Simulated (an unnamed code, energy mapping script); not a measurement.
# CrN in the zinc-blende structure: energy mapping under PBE+U (3.85 eV), part 2 of 2

Aim: the exchange couplings of CrN in the zinc-blende structure from the energies of a few collinear orders, and the ordering temperature that they give.

PBE with U = 3.85 eV on Cr d, ortho-atomic projectors; plane waves, U on orthogonalised atomic orbitals unless named otherwise, collinear spin, no spin–orbit coupling.

So far. Step 8 (Run 5 (parallel; cell C, 6 atoms)): The run ends ferromagnetic. For each magnetic atom its energy differs from the parallel run of the first cell by -0.50 meV, an error that one common reference would have brought in.

### 10. Parallel start in cell D (6 atoms)

This run holds the same structure in another cell (c 7.260 → 7.953 Å, α 102.9 → 90.0°, β 102.9 → 90.0°, γ 90.0 → 120.0°).

File input.yaml:

```yaml
crystal:
  lattice:
    - [0.0, 2.295917389, 2.295917389]
    - [-2.295917389, 0.0, -2.295917389]
    - [-4.591834778, -4.591834778, 4.591834778]
  atoms:
    - { symbol: Cr, position: [0.0, 0.0, 0.0], spin: 3.0 }
    - { symbol: Cr, position: [0.333333333, 0.666666667, 0.666666667], spin: 3.0 }
    - { symbol: Cr, position: [0.666666667, 0.333333333, 0.333333333], spin: 3.0 }
    - { symbol: "N", position: [0.333333333, 0.666666667, 0.916666667] }
    - { symbol: "N", position: [0.666666667, 0.333333333, 0.583333333] }
    - { symbol: "N", position: [0.0, 0.0, 0.25] }
magnetization:
  spin_polarized: true
kpoints:
  mp_grid: { grid: [13, 13, 5] }
hamiltonian:
  xc: pbe
  hubbard:
    sites:
      - { species: Cr, l: d, u_eff: 3.85 }
      - { site: 0, l: d, u_eff: 3.85, starting_ns: [{ spin: up, occupation_matrix: cr1_major }, { spin: down, occupation_matrix: cr1_minor }] }
      - { site: 1, l: d, u_eff: 3.85, starting_ns: [{ spin: up, occupation_matrix: cr1_major }, { spin: down, occupation_matrix: cr1_minor }] }
      - { site: 2, l: d, u_eff: 3.85, starting_ns: [{ spin: up, occupation_matrix: cr1_major }, { spin: down, occupation_matrix: cr1_minor }] }
    projectors: ortho-atomic
    occupation_matrices:
      cr1_major:
        matrix:
          - [0.939, 0.0, 0.0, 0.0, 0.0]
          - [0.0, 0.716, 0.0, 0.0, 0.0]
          - [0.0, 0.0, 0.716, 0.0, 0.0]
          - [0.0, 0.0, 0.0, 0.939, 0.0]
          - [0.0, 0.0, 0.0, 0.0, 0.716]
      cr1_minor:
        matrix:
          - [0.068, 0.0, 0.0, 0.0, 0.0]
          - [0.0, 0.145, 0.0, 0.0, 0.0]
          - [0.0, 0.0, 0.145, 0.0, 0.0]
          - [0.0, 0.0, 0.0, 0.068, 0.0]
          - [0.0, 0.0, 0.0, 0.0, 0.145]
scf:
  occupations: { method: fermi_dirac, width: 0.03 }
output:
  eigenvalues: true
```

Launch:

```console
> dft run input.yaml --threads 4 --pin off --max-ram 8192MiB --backend cpu --events-out ev --progress --plain --runs-dir out
```

Elapsed: 26 s, on 4 threads of Arm Neoverse V1, shared host; peak memory 0.68 GiB.

The run ends ferromagnetic. For each magnetic atom its energy differs from the parallel run of the first cell by -0.24 meV, an error that one common reference would have brought in.

### 11. Uncompensated ++− start in cell D (6 atoms)

This order reverses 4 of the 12 neighbours at 3.25 Å, 4 of the 6 neighbours at 4.59 Å and 12 of the 24 neighbours at 5.62 Å, counted for an average magnetic atom.

input.yaml, as its differences from that of step 10:

```diff
@@ -8,3 +8,3 @@
     - { symbol: Cr, position: [0.333333333, 0.666666667, 0.666666667], spin: 3.0 }
-    - { symbol: Cr, position: [0.666666667, 0.333333333, 0.333333333], spin: 3.0 }
+    - { symbol: Cr, position: [0.666666667, 0.333333333, 0.333333333], spin: -3.0 }
     - { symbol: "N", position: [0.333333333, 0.666666667, 0.916666667] }
@@ -23,3 +23,3 @@
       - { site: 1, l: d, u_eff: 3.85, starting_ns: [{ spin: up, occupation_matrix: cr1_major }, { spin: down, occupation_matrix: cr1_minor }] }
-      - { site: 2, l: d, u_eff: 3.85, starting_ns: [{ spin: up, occupation_matrix: cr1_major }, { spin: down, occupation_matrix: cr1_minor }] }
+      - { site: 2, l: d, u_eff: 3.85, starting_ns: [{ spin: up, occupation_matrix: cr1_minor }, { spin: down, occupation_matrix: cr1_major }] }
     projectors: ortho-atomic
```

Run time: 30 s. Hardware: 4 threads; peak memory 0.71 GiB; 2 min of CPU time.

The run ends ferrimagnetic, 182.14 meV a magnetic atom above the parallel order of its cell, a difference that unlike orbital or electronic states can set, not exchange alone (energies taken at zero occupation width, not the printed F).

### 12. Order 9: parallel, cell E of 6 atoms

The parallel order again, as the reference for this cell.

This run holds the same structure in another cell (b 3.247 → 4.592 Å, c 7.953 → 5.624 Å, α 90.0 → 114.1°, β 90.0 → 106.8°, γ 120.0 → 90.0°).

File input.yaml:

```yaml
crystal:
  lattice:
    - [0.0, -2.295917389, -2.295917389]
    - [-4.591834778, 0.0, 0.0]
    - [2.295917389, 4.591834778, -2.295917389]
  atoms:
    - { symbol: Cr, position: [0.666666667, 0.666666667, 0.333333333], spin: 3.0 }
    - { symbol: Cr, position: [0.333333333, 0.333333333, 0.666666667], spin: 3.0 }
    - { symbol: Cr, position: [0.0, 0.0, 0.0], spin: 3.0 }
    - { symbol: "N", position: [0.166666667, 0.416666667, 0.333333333] }
    - { symbol: "N", position: [0.833333333, 0.083333333, 0.666666667] }
    - { symbol: "N", position: [0.5, 0.75, 0.0] }
magnetization:
  spin_polarized: true
kpoints:
  mp_grid: { grid: [12, 12, 12] }
hamiltonian:
  xc: pbe
  hubbard:
    sites:
      - { species: Cr, l: d, u_eff: 3.85 }
      - { site: 0, l: d, u_eff: 3.85, starting_ns: [{ spin: up, occupation_matrix: cr1_major }, { spin: down, occupation_matrix: cr1_minor }] }
      - { site: 1, l: d, u_eff: 3.85, starting_ns: [{ spin: up, occupation_matrix: cr1_major }, { spin: down, occupation_matrix: cr1_minor }] }
      - { site: 2, l: d, u_eff: 3.85, starting_ns: [{ spin: up, occupation_matrix: cr1_major }, { spin: down, occupation_matrix: cr1_minor }] }
    projectors: ortho-atomic
    occupation_matrices:
      cr1_major:
        matrix:
          - [0.939, 0.0, 0.0, 0.0, 0.0]
          - [0.0, 0.716, 0.0, 0.0, 0.0]
          - [0.0, 0.0, 0.716, 0.0, 0.0]
          - [0.0, 0.0, 0.0, 0.939, 0.0]
          - [0.0, 0.0, 0.0, 0.0, 0.716]
      cr1_minor:
        matrix:
          - [0.068, 0.0, 0.0, 0.0, 0.0]
          - [0.0, 0.145, 0.0, 0.0, 0.0]
          - [0.0, 0.0, 0.145, 0.0, 0.0]
          - [0.0, 0.0, 0.0, 0.068, 0.0]
          - [0.0, 0.0, 0.0, 0.0, 0.145]
scf:
  occupations: { method: fermi_dirac, width: 0.03 }
output:
  eigenvalues: true
```

The job ended after 84 s (4 threads; peak memory 1.5 GiB; 5.4 min of CPU time).

The run ends ferromagnetic. For each magnetic atom its energy differs from the parallel run of the first cell by -0.27 meV, an error that one common reference would have brought in.

### 13. Run 10 (uncompensated ++−; cell E, 6 atoms)

This order reverses 6.67 of the 12 neighbours at 3.25 Å, 2.67 of the 6 neighbours at 4.59 Å and 8 of the 24 neighbours at 5.62 Å, counted for an average magnetic atom.

input.yaml, as its differences from that of step 12:

```diff
@@ -8,3 +8,3 @@
     - { symbol: Cr, position: [0.333333333, 0.333333333, 0.666666667], spin: 3.0 }
-    - { symbol: Cr, position: [0.0, 0.0, 0.0], spin: 3.0 }
+    - { symbol: Cr, position: [0.0, 0.0, 0.0], spin: -3.0 }
     - { symbol: "N", position: [0.166666667, 0.416666667, 0.333333333] }
@@ -23,3 +23,3 @@
       - { site: 1, l: d, u_eff: 3.85, starting_ns: [{ spin: up, occupation_matrix: cr1_major }, { spin: down, occupation_matrix: cr1_minor }] }
-      - { site: 2, l: d, u_eff: 3.85, starting_ns: [{ spin: up, occupation_matrix: cr1_major }, { spin: down, occupation_matrix: cr1_minor }] }
+      - { site: 2, l: d, u_eff: 3.85, starting_ns: [{ spin: up, occupation_matrix: cr1_minor }, { spin: down, occupation_matrix: cr1_major }] }
     projectors: ortho-atomic
```

Run time: 1.7 min. Hardware: 4 threads; peak memory 1.5 GiB.

The run ends ferrimagnetic, 334.33 meV a magnetic atom above the parallel order of its cell, a difference that unlike orbital or electronic states can set, not exchange alone (energies taken at zero occupation width, not the printed F).

### 14. From energies to couplings

Each energy difference is a sum of couplings weighted by the pairs that the order reverses. A few near shells are fitted to the differences by least squares. Energies are those extrapolated to zero occupation width, not the free energies F.

The orders side by side; each is measured from the parallel order in the same cell and on the same mesh:

```
                      order  atoms  energy (meV a magnetic atom)  moments (μB)  moments kept as typed  opposed neighbours at 3.25, 4.59, 5.62 Å
         parallel in cell A      4                          0.00          2.71                    yes                                   0, 0, 0
   compensated +− in cell A      4                        283.44          2.46                    yes                                  6, 6, 12
         parallel in cell B      4                          0.00          2.71                    yes                                   0, 0, 0
   compensated +− in cell B      4                        391.06          2.34                    yes                                  8, 0, 16
         parallel in cell C      6                          0.00          2.71                    yes                                   0, 0, 0
uncompensated ++− in cell C      6                        260.36  2.38 to 2.50                    yes                            5.33, 1.33, 16
         parallel in cell D      6                          0.00          2.71                    yes                                   0, 0, 0
uncompensated ++− in cell D      6                        182.14  2.45 to 2.60                    yes                                  4, 4, 12
         parallel in cell E      6                          0.00          2.71                    yes                                   0, 0, 0
uncompensated ++− in cell E      6                        334.33          2.40                    yes                             6.67, 2.67, 8
```

Fitted to E = −Σ J e·e over ordered pairs of unit vectors (J > 0 favours parallel moments):

```
 pair  distance (Å)  neighbours  J (meV)
Cr–Cr          3.25          12     25.8
Cr–Cr          4.59           6    -1.09
Cr–Cr          5.62          24   -0.625
Cr–Cr          6.49          12    0.472
```

### 15. Summary of results

* couplings: not to be trusted

**Reading.** Between the runs the occupations of the corrected shell change by more than 0.2 electrons in one orbital, or the parallel runs differ in their moments. Whether a run was caught in another orbital state or the shell answers to the reversal itself, the energy differences hold more than the exchange of fixed moments, so a Heisenberg reading is in doubt. The cell was built from a prototype and relaxed; a distortion that needs a larger cell, or another structure that the compound may prefer, is not captured.

22 further runs of the session are left out of this account and of its counts and ranges: runs hit by known faults of a program or its files, repeats, responses too ill-conditioned to give a U, cells squeezed past sense, harmless faults, or fits whose shells could not be counted again from the structure.

[Logs and program files are shortened in this print: banners, set-up blocks, solver, clock and traceback lines can be left out without a mark of their own.]

[Logs are printed without paths, hosts, clocks, repeated set-up lines and the standing remarks that a program may print on its own settings, such as how far it seeks lower states.]

[Hosts, paths, dates, database ids (printed as entryN), source tags and the programs' standing remarks are cut or masked in the printed files.]

[Where a cell is said to come from a database of computed structures, the database is the Materials Project.]
